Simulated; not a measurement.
# Band gap of HfSeS (2H monolayer (Janus)) from density functionals to GW

What gap does each level of theory give for HfSeS (2H monolayer (Janus)), and in what time?

Main program and level: unnamed code; density functionals, hybrids and G0W0, plane waves, PAW.

Most raw output is cut from this account.

In doubt: masses and optical values from hybrid runs of this build are listed as unsure, which bears on the screening that GW takes from such a start.

**1. Set-up**

The cell holds 3 atoms: 1 Hf, 1 S and 1 Se. Cell: a = 3.612 Å, b = 3.612 Å, c = 29.700 Å, α = 90.0°, β = 90.0°, γ = 120.0°. Vacuum lies along c.

The structure was relaxed with PBE. The runs that relaxed it are not among those shown. Spin-orbit coupling is left out unless a step names it. The default PAW set here is soft_2. Its files were made with PBE. The Coulomb interaction is cut off across the vacuum.

**2. PBE on the 6×6×1 mesh**

Levels along a band path and on the mesh show where this functional puts the band edges.

This step: DFT, PBE, plane waves, PAW.

input.yaml

```yaml
crystal:
  lattice:
    - [3.6118095784, 0.0, 0.0]
    - [-1.8059047892, 3.1279188485, 0.0]
    - [0.0, 0.0, 29.7]
  atoms:
    - { symbol: Hf, position: [0.3333333333, 0.6666666667, 0.5039189621] }
    - { symbol: S, position: [0.6666666667, 0.3333333333, 0.5545646135] }
    - { symbol: Se, position: [0.6666666667, 0.3333333333, 0.4454353865] }
  periodic: [true, true, false]
kpoints:
  mp_grid: { grid: [6, 6, 1] }
  band_path:
    path:
      - [0, 0, 0]
      - [0.5, 0, 0]
      - [0.3333333333333, 0.3333333333333, 0]
      - [0, 0, 0]
    npoints: 10
hamiltonian:
  xc: pbe
scf:
  occupations: { method: fermi_dirac, width: 0.02 }
  n_extra_bands: 5
output:
  eigenvalues: true
  write_density: true
  write_potential: true
  elf: true
  volumetric_format: npy
```

Launch:

```
dft run input.yaml --threads 8 --pin off --max-ram 13824MiB --backend cpu --events-out ev --progress --plain --runs-dir out
```

Run time: 2.9 s. Hardware: 8 threads of Arm Neoverse V1, shared host; peak memory 0.82 GiB; 21 s of CPU time.

Numbers from this step:

| Item | Value |
| --- | --- |
| filled bands | 24 |
| gap | 0.9805 eV |
| valence top at | k = (0.100, 0.100, 0.000) |
| conduction bottom at | k = (0.400, 0.000, 0.000) |
| least direct gap | 1.292 eV |
| cell height | 29.70 Å |
| thickness between outer atoms | 3.241 Å |
| ionisation potential (top face) | 6.545 eV |
| electron affinity (top face) | 5.564 eV |

Over mesh and path the gap is 0.981 eV, from k = (0.100, 0.100, 0.000) to k = (0.400, 0.000, 0.000). The least direct gap found is 1.292 eV, at k = (0.400, 0.000, 0.000). On the 6×6×1 mesh alone the same run gives 1.015 eV, so that mesh misses an edge of PBE: 1.015 − 0.981 = +0.034 eV. The program's warnings for this run: xc potential rough in thin density.

**3. PBE+SOC on the 9×9×1 mesh**

This run has two-component orbitals with spin-orbit coupling.

This step: DFT, PBE with spin-orbit coupling, plane waves, PAW.

input.yaml, the sections that differ from step 2:

```yaml
kpoints:
  mp_grid: { grid: [9, 9, 1] }
  band_path:
    path:
      - [0, 0, 0]
      - [0.5, 0, 0]
      - [0.3333333333333, 0.3333333333333, 0]
      - [0, 0, 0]
    npoints: 10
scf:
  occupations: { method: fermi_dirac, width: 0.02 }
  n_extra_bands: 10
magnetization:
  noncollinear: true
  spin_orbit: true
output:
  eigenvalues: true
# crystal, hamiltonian: as in step 2
```

The job ended after 23 s (8 threads; peak memory 2.8 GiB; 3 min of CPU time).

Numbers from this step:

```
filled bands                    : 48
gap                             : 0.9090 eV
valence top at                  : Γ
conduction bottom at            : k = (0.400, 0.000, 0.000)
least direct gap                : 1.203 eV
cell height                     : 29.70 Å
thickness between outer atoms   : 3.241 Å
ionisation potential (top face) : 6.469 eV
electron affinity (top face)    : 5.560 eV
```

Over mesh and path the gap is 0.909 eV, from k = Γ to k = (0.400, 0.000, 0.000). The least direct gap found is 1.203 eV, at k = (0.400, 0.000, 0.000). On the 9×9×1 mesh alone the same run gives 0.915 eV, so that mesh misses an edge of PBE+SOC: 0.915 − 0.909 = +0.006 eV. PBE+SOC against PBE: 0.909 − 0.981 = −0.072 eV. The runs also differ in mesh (6×6×1 and 9×9×1), and the valence top lies at another k point, so how much of this comes from spin-orbit coupling alone is not known.

**4. HSE06 on the 6×6×1 mesh**

HSE06 mixes in a quarter of exact exchange at short range.

This step: DFT, HSE06, plane waves, PAW.

input.yaml, the sections that differ from step 3:

```yaml
kpoints:
  mp_grid: { grid: [6, 6, 1] }
  band_path:
    path:
      - [0.0, 0.0, 0.0]
      - [0.5, 0.0, 0.0]
      - [0.3333333333, 0.3333333333, 0.0]
      - [0.1, 0.1, 0.0]
      - [0.4, 0.0, 0.0]
    npoints: 1
hamiltonian:
  xc: hse06
scf:
  occupations: { method: fixed }
  n_extra_bands: 5
  convergence: { dr2_threshold: 1.0e-10 }
# crystal, output: as in step 3
# magnetization: removed
```

Run time: 57 s. Hardware: 8 threads; peak memory 5 GiB; 6.7 min of CPU time.

This step gave:

```
gap                             : 1.703 eV
valence top at                  : Γ
conduction bottom at            : M
least direct gap                : 2.120 eV
ionisation potential (top face) : 7.157 eV
electron affinity (top face)    : 5.455 eV
exact-exchange fraction         : 0.25
```

Over mesh and listed points the gap is 1.703 eV, from k = Γ to k = (0.500, 0.000, 0.000). The least direct gap found is 2.120 eV, at k = (0.400, 0.000, 0.000). HSE06 against PBE: 1.703 − 0.981 = +0.722 eV. Mesh, set of files and cutoff are the same, but the valence top and conduction bottom lie at other k points, so this need not be the shift of one pair of states.

**5. PBE0 on the 6×6×1 mesh**

PBE0 mixes in a quarter of exact exchange at all distances.

This step: DFT, PBE0, plane waves, PAW.

input.yaml, as its differences from that of step 4:

```diff
@@ -21,3 +21,3 @@
 hamiltonian:
-  xc: hse06
+  xc: pbe0
 scf:
@@ -25,4 +25,7 @@
   n_extra_bands: 5
-  convergence: { dr2_threshold: 1.0e-10 }
 output:
   eigenvalues: true
+  write_density: true
+  write_potential: true
+  elf: true
+  volumetric_format: npy
```

Elapsed: 56 s, on 8 threads; peak memory 5 GiB.

This step gave:

* gap: 2.391 eV
* valence top at: Γ
* conduction bottom at: M
* least direct gap: 2.814 eV
* ionisation potential (top face): 7.517 eV
* electron affinity (top face): 5.126 eV
* exact-exchange fraction: 0.25

Over mesh and listed points the gap is 2.391 eV, from k = Γ to k = (0.500, 0.000, 0.000). The least direct gap found is 2.814 eV, at k = (0.500, 0.000, 0.000). PBE0 against HSE06: 2.391 − 1.703 = +0.688 eV, with the same mesh, files and cutoff, and both edges at the same k points. The program's warnings for this run: xc potential rough in thin density.

**6. G0W0@PBE, 6×6×1 mesh, 446 empty bands, screening to 70 eV**

G0W0 replaces the xc potential by a self-energy built once from the orbitals of the start. Levels are corrected in the window of bands that the input names, at points of the mesh.

This step: G0W0 on PBE, plane waves, PAW.

input.yaml

```yaml
crystal:
  lattice:
    - [3.6118095784, 0.0, 0.0]
    - [-1.8059047892, 3.1279188485, 0.0]
    - [0.0, 0.0, 29.7]
  atoms:
    - { symbol: Hf, position: [0.3333333333, 0.6666666667, 0.5039189621] }
    - { symbol: S, position: [0.6666666667, 0.3333333333, 0.5545646135] }
    - { symbol: Se, position: [0.6666666667, 0.3333333333, 0.4454353865] }
  periodic: [true, true, false]
kpoints:
  mp_grid: { grid: [6, 6, 1] }
hamiltonian:
  xc: pbe
scf:
  occupations: { method: fixed }
  convergence: { dr2_threshold: 1.0e-10 }
gw:
  n_empty_bands: 446
  ecut_chi: 70.0
  qp_bands: [v2, c2]
  qp_kpoints: band_edges
  screening: { model: contour_deformation }
```

Wall time 2.7 min (8 threads); peak memory 7.3 GiB; 21 min of CPU time.

Numbers from this step:

```yaml
bands_summed: 470
plane_waves_in_the_screening_matrix: 479
g0w0_gap_over_the_corrected_points: 1.895 eV
k_of_the_valence_top: 0, 0, 0
k_of_the_conduction_bottom: 0, -0.5, 0
starting_gap_on_the_mesh: 1.015 eV
z_at_the_valence_top: 0.7046
z_at_the_conduction_bottom: 0.7168
least_direct_g0w0_gap_over_the_corrected_points: 2.318 eV
```

Over all 7 irreducible mesh points the G0W0 gap is 1.895 eV, from k = Γ to k = (0.000, -0.500, 0.000). The PBE gap of this run on the mesh is 1.015 eV. The two states that bound the G0W0 gap lie that far apart at the start, so the correction of the gap is 1.895 − 1.015 = +0.880 eV.

**7. G0W0@HSE06, 6×6×1 mesh, 207 empty bands, screening to 42 eV**

This step: G0W0 on HSE06, plane waves, PAW.

input.yaml, as its differences from that of step 6:

```diff
@@ -13,9 +13,8 @@
 hamiltonian:
-  xc: pbe
+  xc: hse06
 scf:
   occupations: { method: fixed }
-  convergence: { dr2_threshold: 1.0e-10 }
 gw:
-  n_empty_bands: 446
-  ecut_chi: 70.0
+  n_empty_bands: 207
+  ecut_chi: 42.0
   qp_bands: [v2, c2]
```

It took 2.6 min on 8 threads; peak memory 5 GiB; 19 min of CPU time.

This step gave:

```yaml
bands_summed: 231
plane_waves_in_the_screening_matrix: 181
g0w0_gap_over_the_corrected_points: 2.291 eV
k_of_the_valence_top: 0, 0, 0
k_of_the_conduction_bottom: 0, -0.5, 0
starting_gap_on_the_mesh: 1.703 eV
z_at_the_valence_top: 0.7720
z_at_the_conduction_bottom: 0.7806
least_direct_g0w0_gap_over_the_corrected_points: 2.759 eV
```

Over all 7 irreducible mesh points the G0W0 gap is 2.291 eV, from k = Γ to k = (0.000, -0.500, 0.000). The HSE06 gap of this run on the mesh is 1.703 eV. The two states that bound the G0W0 gap lie that far apart at the start, so the correction of the gap is 2.291 − 1.703 = +0.588 eV. G0W0@HSE06 against G0W0@PBE with 231 bands (a further run, in the table below): 2.291 − 1.802 = +0.489 eV, with the same mesh, files and cutoffs, and both edges at the same k points.

**8. All levels together**

Each gap is the least one over the points named; times are wall times on shared hosts, not benchmarks. A G0W0 time includes the run's own self-consistent start. Runs with listed points see these and the mesh alone, so an edge that moves elsewhere is missed. Rows marked * are further runs, not shown as steps, whose inputs differ from the G0W0 step on the same start in the columns given; solver thresholds can differ too. Symmetry makes (0.500, 0.000, 0.000) and (0.000, -0.500, 0.000) one point.

| level | mesh | files, cutoff | bands summed, screening | points | gap (eV) | valence top | conduction bottom | least direct gap (eV) | time |
| --- | --- | --- | --- | --- | --- | --- | --- | --- | --- |
| PBE | 6×6×1 | soft_2 PAW, 420 eV | - | mesh and path | 0.981 | (0.100, 0.100, 0.000) | (0.400, 0.000, 0.000) | 1.292 | 2.9 s |
| PBE+SOC | 9×9×1 | soft_2 PAW, 420 eV | - | mesh and path | 0.909 | Γ | (0.400, 0.000, 0.000) | 1.203 | 23 s |
| HSE06 | 6×6×1 | soft_2 PAW, 420 eV | - | mesh and listed points | 1.703 | Γ | (0.500, 0.000, 0.000) | 2.120 | 57 s |
| PBE0 | 6×6×1 | soft_2 PAW, 420 eV | - | mesh and listed points | 2.391 | Γ | (0.500, 0.000, 0.000) | 2.814 | 56 s |
| G0W0@PBE* | 6×6×1 | soft_2 PAW, 420 eV | 97, 21 eV | all 7 irreducible mesh points | 1.782 | Γ | (0.000, -0.500, 0.000) | 2.251 | 13 s |
| G0W0@PBE* | 6×6×1 | soft_2 PAW, 420 eV | 231, 42 eV | all 7 irreducible mesh points | 1.802 | Γ | (0.000, -0.500, 0.000) | 2.242 | 39 s |
| G0W0@PBE | 6×6×1 | soft_2 PAW, 420 eV | 470, 70 eV | all 7 irreducible mesh points | 1.895 | Γ | (0.000, -0.500, 0.000) | 2.318 | 2.7 min |
| G0W0@PBE* | 6×6×1 | soft_2 PAW, 420 eV | 843, 105 eV | all 7 irreducible mesh points | 1.971 | Γ | (0.000, -0.500, 0.000) | 2.384 | 13 min |
| G0W0@PBE* | 9×9×1 | soft_2 PAW, 420 eV | 231, 42 eV | all 12 irreducible mesh points | 1.854 | Γ | (0.000, 0.444, 0.000) | 2.297 | 2.3 min |
| G0W0@PBE* | 3×3×1 | soft_2 PAW, 420 eV | 231, 42 eV | all 3 irreducible mesh points | 1.698 | Γ | (0.000, 0.333, 0.000) | 2.091 | 11 s |
| G0W0@HSE06 | 6×6×1 | soft_2 PAW, 420 eV | 231, 42 eV | all 7 irreducible mesh points | 2.291 | Γ | (0.000, -0.500, 0.000) | 2.759 | 2.6 min |

**9. Results**

| Quantity | Value |
| --- | --- |
| PBE, over mesh and path | 0.981 eV |
| PBE+SOC, over mesh and path | 0.909 eV |
| HSE06, over mesh and listed points | 1.703 eV |
| PBE0, over mesh and listed points | 2.391 eV |
| G0W0@PBE (470 bands, 6×6×1), over all 7 irreducible mesh points | 1.895 eV |
| G0W0@HSE06, over all 7 irreducible mesh points | 2.291 eV |
| known limits | finite bands, screening cutoff and k mesh; no spin-orbit coupling in G0W0; screening cutoff under 40 eV in some runs; crude mesh |

The rows run from 0.909 eV (PBE+SOC) to 2.391 eV (PBE0). They differ in mesh, bands and screening cutoff of G0W0 and the points over which the gap was sought as well as in level, so only pairs that share these are like for like. PBE0 against HSE06: 2.391 − 1.703 = +0.688 eV, with the same mesh, files and cutoff, and both edges at the same k points. G0W0@HSE06 against G0W0@PBE with 231 bands: 2.291 − 1.802 = +0.489 eV, with the same mesh, files and cutoffs, and both edges at the same k points. G0W0@PBE (470 bands, 6×6×1) moves the gap of its own start on the mesh by 1.895 − 1.015 = +0.880 eV, between the same two levels. Over mesh and path, PBE puts the valence top at k = (0.100, 0.100, 0.000) and conduction bottom at k = (0.400, 0.000, 0.000), where no G0W0 correction was computed. The G0W0 gap over the whole zone is therefore not known from this run; at its settings it can only be equal to or under the 1.895 eV found, and no correction is carried over from another point. For the start itself the gap is 0.981 eV over mesh and path and 1.015 eV on the mesh of the G0W0 run. G0W0@HSE06 moves the gap of its own start on the mesh by 2.291 − 1.703 = +0.588 eV, between the same two levels. Both edges that HSE06 shows over mesh and listed points lie at k points where levels were corrected. Levels at other points were not corrected, so a lower G0W0 gap elsewhere in the zone is not ruled out. What spin-orbit coupling does to the G0W0 levels was not computed, so no sum with the G0W0 gap is formed. For G0W0@PBE: from 97 bands and 21 eV to 843 bands and 105 eV the gap moves by 1.971 − 1.782 = +0.189 eV (rung by rung 1.782, 1.802, 1.895, 1.971 eV); bands and screening cutoff rise together, so their parts are not told apart. A line in one over the bands through the two highest rungs gives 1.971 + (1.971 − 1.895) × 470 / (843 − 470) = 2.067 eV, and through the pair below 1.895 + (1.895 − 1.802) × 231 / (470 − 231) = 1.985 eV. The two differ by 0.082 eV, not under the 0.030 eV asked, so the law does not hold well over these rungs and the limit is not known. The other G0W0 rows are shown at one basis each (231 bands), so their distance from the limit is not known here. With the 9×9×1 mesh in place of the 6×6×1 mesh and all else as in the G0W0@PBE row with 231 bands, the gap differs by 1.854 − 1.802 = +0.052 eV, and that of the start by 0.986 − 1.015 = −0.029 eV; an edge lies at another k point, so this need not be the shift of one pair of states. With the 3×3×1 mesh in place of the 6×6×1 mesh and all else as in the G0W0@PBE row with 231 bands, the gap differs by 1.698 − 1.802 = −0.104 eV, and that of the start by 1.096 − 1.015 = +0.081 eV; an edge lies at another k point, so this need not be the shift of one pair of states. The G0W0 runs are scalar-relativistic. G0W0 is shown with one set of atomic data (soft_2 PAW), so the error from the files is not known here. A screening cutoff under 40 eV is crude: G0W0@PBE with 97 bands at 21 eV. The 3×3×1 mesh is crude for this cell: the images of its supercell lie only 11 Å apart.

[Paths, hosts, dates, memory and timing lines, banners, echoed tables and standing remarks are left out of the program output.]

[Logs are printed without paths, hosts, clocks, repeated set-up lines and the standing remarks that a program may print on its own settings, such as how far it seeks lower states.]

[Runs of the session that timed out or met a known fault of the program may be left out.]

[Cells called generated may have been cut or substituted from an entry of the Crystallography Open Database or the Materials Project.]

[Hosts, paths, dates, database ids (printed as entryN), source tags and the programs' standing remarks are cut or masked in the printed files.]
